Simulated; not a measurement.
## Doping CaHg (Pm-3m) with electrons and holes

Wanted: the effect of band filling on phonon scattering in CaHg (Pm-3m).

Calculated with an electronic-structure code; DFT PBEsol, scalar-relativistic, plane waves, PAW; PAW set soft_1.

### 1. The structure

It takes space group Pm-3m (No. 221, cubic). The conventional cell has a = 3.755 Å, b = 3.755 Å, c = 3.755 Å, α = 90.00°, β = 90.00°, γ = 90.00°. Nearest to Ca lie 8 Hg at 3.25 Å. Nearest to Hg lie 8 Ca at 3.25 Å. Farther neighbours are not listed.

### 2. Relaxing cell and atoms

Lattice constant and positions set the bands and the force constants, so the cell is relaxed first.

Contents of input.yaml:

```yaml
crystal:
  lattice:
    - [3.75465468, 0.0, 0.0]
    - [0.0, 3.75465468, 0.0]
    - [0.0, 0.0, 3.75465468]
  atoms:
    - { symbol: Ca, position: [0.0, 0.0, 0.0] }
    - { symbol: Hg, position: [0.5, 0.5, 0.5] }
kpoints:
  mp_grid: { grid: [8, 8, 8] }
hamiltonian:
  xc: pbesol
  pseudopotentials: { kind: paw, paw: { folder: soft_1 }, xc_functional: pbe }
scf:
  occupations: { method: gaussian, width: 0.1 }
output:
  forces: true
  stress: true
  eigenvalues: true
  write_density: true
  write_potential: true
  elf: true
  volumetric_format: npy
relax:
  adjacent_minimum: "off"
  f_tol: 0.005
  max_steps: 80
  cell: { stress_tol: 0.05 }
```

Run with:

```sh
dft run input.yaml --threads 4 --pin off --max-ram 12288MiB --backend cpu --events-out ev --progress --plain --runs-dir out
```

Numbers of over 12 decimals in the logs are rounded to 6 here.

Output:

```text
[the first part of the log is left out]
  E_xc         = -336.424505
  E_vxc        = -408.221842  (∫ρ·V_xc dr)
  E_paw        = -10655.603488  (= ΣΔE_a)
  E_vpaw       = -528.697786  (= ΣTr[D̂ρ^β])
  E_aug_tail   = 0.000414  (compensation charges beyond the density's cutoff)
  E_ewald      = -3375.773631
  E_core_change = 0.447504  (= ΣΔE_core)
  E_smearing   = -0.006795  (= −TS)
  E_closure    = 0.000000  (closes the sum)
  Σ components = -15464.930093   (vs F -15464.930093, Δ=0.00e0)
--- Forces (eV/Å), atoms counted from 1 ---
  atom   1  Ca    -0.00000000     0.00000000     0.00000000
  atom   2  Hg    -0.00000000    -0.00000000     0.00000000
  max |Σ_I F_I| component: 7.23e-30 eV/Å
--- Stress (GPa, compression-positive) ---
        0.009295      -0.000000       0.000000
       -0.000000       0.009295      -0.000000
        0.000000      -0.000000       0.009295
  P = ⅓ Tr σ = 0.0093 GPa (0.093 kbar)
--- Band table (eV; the first three rows and the last of 35) ---
  k-point 0: bands = ["-104.0828", "-52.3421", "-52.3421", "-52.3421", "-29.6268", "-10.6764", "-10.6764", "-10.6764", "3.8426", "3.8426", "3.9075", "4.3821", "4.3821", "4.3821", "13.2129", "13.2129", "15.9751", "15.9751", "15.9751"]
  k-point 1: bands = ["-104.0828", "-52.3424", "-52.3420", "-52.3420", "-29.6252", "-10.6995", "-10.6749", "-10.6749", "3.8572", "3.8909", "4.1222", "4.3611", "4.3611", "4.3881", "12.8234", "13.1979", "15.0374", "15.0374", "15.3829"]
  k-point 2: bands = ["-104.0828", "-52.3432", "-52.3420", "-52.3420", "-29.6214", "-10.7547", "-10.6713", "-10.6713", "3.8931", "3.9925", "4.3113", "4.3113", "4.4027", "4.7651", "11.3564", "13.1603", "14.3240", "14.3240", "15.4385"]
  k-point 34: bands = ["-104.0827", "-52.3440", "-52.3440", "-52.3440", "-29.5965", "-10.7896", "-10.7896", "-10.7896", "4.0151", "4.0151", "4.0151", "4.7176", "4.7176", "9.6979", "10.6244", "10.6244", "10.6244", "16.6849", "16.6849"]
--- Relaxed structure (3 steps of the walk, 3 accepted, 1 SCFs on fresh bases) ---
  F+E_penalty+E_count = -15464.93009320 eV   max|allowed force component| = 2.695e-30 eV/Å   (the final SCF, on the basis selected at the relaxed cell)
  cell:  # Å, volume = 51.0577 Å³
    - [3.709828, 0, 0]
    - [0, 3.709828, 0.0]
    - [0, 0.0, 3.709828]
  atoms:
    - { symbol: Ca, position: [0, 0, 0] }
    - { symbol: Hg, position: [0.5, 0.5, 0.5] }
```

Run time: 2.3 s. Hardware: 4 threads of Intel Xeon Platinum 8488C (Sapphire Rapids), shared host; peak memory 0.49 GiB.

Step by step:

| step | energy less that of the first step (eV) | largest force component (eV/Å) | pressure (GPa) | volume (Å³) |
| --- | --- | --- | --- | --- |
| 1 | 0.0000 | 0.0000 | -1.40 | 52.93 |
| 2 | -0.0086 | 0.0000 | -0.12 | 51.22 |
| 3 | -0.0087 | 0.0000 | 0.01 | 51.06 |
| 4 | -0.0084 | 0.0000 | 0.01 | 51.06 |

The log counts 1 steps on a newly chosen plane-wave basis, not all of them marked here; energy and pressure can jump at such steps.

| conventional cell, symmetrised | before | after | change |
| --- | --- | --- | --- |
| a (Å) | 3.755 | 3.710 | -1.2 % |
| b (Å) | 3.755 | 3.710 | -1.2 % |
| c (Å) | 3.755 | 3.710 | -1.2 % |
| volume (Å³/atom) | 26.47 | 25.53 | -3.5 % |

Final coordinates:

```xyz
2
Lattice="3.7098 0.0000 0.0000 0.0000 3.7098 0.0000 0.0000 0.0000 3.7098" Properties=species:S:1:pos:R:3 pbc="T T T"
Ca    0.0000    0.0000    0.0000
Hg    1.8549    1.8549    1.8549
```

This step gave:

```yaml
pressure: 0.009295 GPa
volume_per_atom: 25.53 Å³/atom
metallic_on_mesh: yes
gap_on_the_k_mesh: 0 eV
```

Valence density in the ac plane at fractional y = 0.000, with atoms of Ca within 0.2 Å of it. It is the smooth field of the valence electrons, not physical close to the nuclei.

Ten even steps from '0' (0.1 e/Å³) to '9' (6.7 e/Å³), each cell a mean:
```
87310000000147
54200000000024
21000000000001
00000000000000
00000000000000
00000000000000
00000000000000
00000000000000
00000000000000
00000000000000
10000000000001
43100000000023
86300000000147
98410000000258
```
Columns run along a (3.7 Å), rows up along c (3.7 Å). Atoms in or near the plane, at fractional coordinates: Ca at (0.00, 0.00).

ELF in the ac plane at fractional y = 0.000, with atoms of Ca within 0.2 Å of it. It is the smooth field of the valence electrons, not physical close to the nuclei.

Values, 14 rows by 14 columns, each cell a mean:
```
0.81 0.84 0.83 0.61 0.18 0.05 0.08 0.10 0.06 0.05 0.26 0.73 0.84 0.83
0.84 0.84 0.78 0.43 0.11 0.06 0.12 0.16 0.10 0.05 0.14 0.57 0.81 0.84
0.77 0.71 0.50 0.17 0.07 0.11 0.20 0.23 0.17 0.09 0.07 0.26 0.57 0.73
0.31 0.23 0.12 0.07 0.11 0.20 0.27 0.28 0.25 0.17 0.09 0.07 0.14 0.26
0.05 0.05 0.06 0.11 0.19 0.26 0.29 0.29 0.29 0.25 0.17 0.09 0.05 0.05
0.05 0.07 0.12 0.20 0.26 0.29 0.29 0.28 0.29 0.29 0.25 0.17 0.10 0.06
0.09 0.11 0.17 0.25 0.29 0.29 0.28 0.28 0.28 0.29 0.28 0.23 0.16 0.10
0.06 0.08 0.14 0.22 0.28 0.29 0.29 0.28 0.29 0.29 0.27 0.20 0.12 0.08
0.04 0.05 0.07 0.13 0.22 0.27 0.29 0.29 0.29 0.26 0.20 0.11 0.06 0.05
0.22 0.17 0.09 0.07 0.12 0.22 0.28 0.29 0.26 0.19 0.11 0.07 0.11 0.18
0.66 0.58 0.36 0.11 0.07 0.13 0.22 0.25 0.20 0.11 0.07 0.17 0.43 0.61
0.84 0.83 0.74 0.36 0.09 0.07 0.14 0.17 0.12 0.06 0.12 0.50 0.78 0.83
0.82 0.84 0.83 0.58 0.17 0.05 0.08 0.11 0.07 0.05 0.23 0.71 0.84 0.84
0.77 0.82 0.84 0.66 0.22 0.04 0.06 0.09 0.05 0.05 0.31 0.77 0.84 0.81
```
Columns run along a (3.7 Å), rows up along c (3.7 Å). Atoms in or near the plane, at fractional coordinates: Ca at (0.00, 0.00).

Electrostatic potential energy in the ac plane at fractional y = 0.000, with atoms of Ca within 0.2 Å of it. With pseudopotentials it is smooth inside the atoms' cores, unlike the true potential.

Ten even steps from '0' (-54 eV) to '9' (15 eV), each cell a mean:
```
00368999998620
13578999998742
56789999999876
88899999999988
99999999999999
99999999999999
99999999999999
99999999999999
99999999999999
88899999999988
67889999999876
23688999998753
01378999998630
00268999998510
```
Columns run along a (3.7 Å; values clipped at the 3rd and 97th percentile), rows up along c (3.7 Å). Atoms in or near the plane, at fractional coordinates: Ca at (0.00, 0.00).

The largest force is now zero by symmetry and the largest stress component 0.0093 GPa, small enough for phonons.

[end of part 1 of 5]

[Logs are printed without paths, hosts, clocks, repeated set-up lines and the standing remarks that a program may print on its own settings, such as how far it seeks lower states.]

[Hosts, paths, dates, database ids (printed as entryN), source tags and the programs' standing remarks are cut or masked in the printed files.]
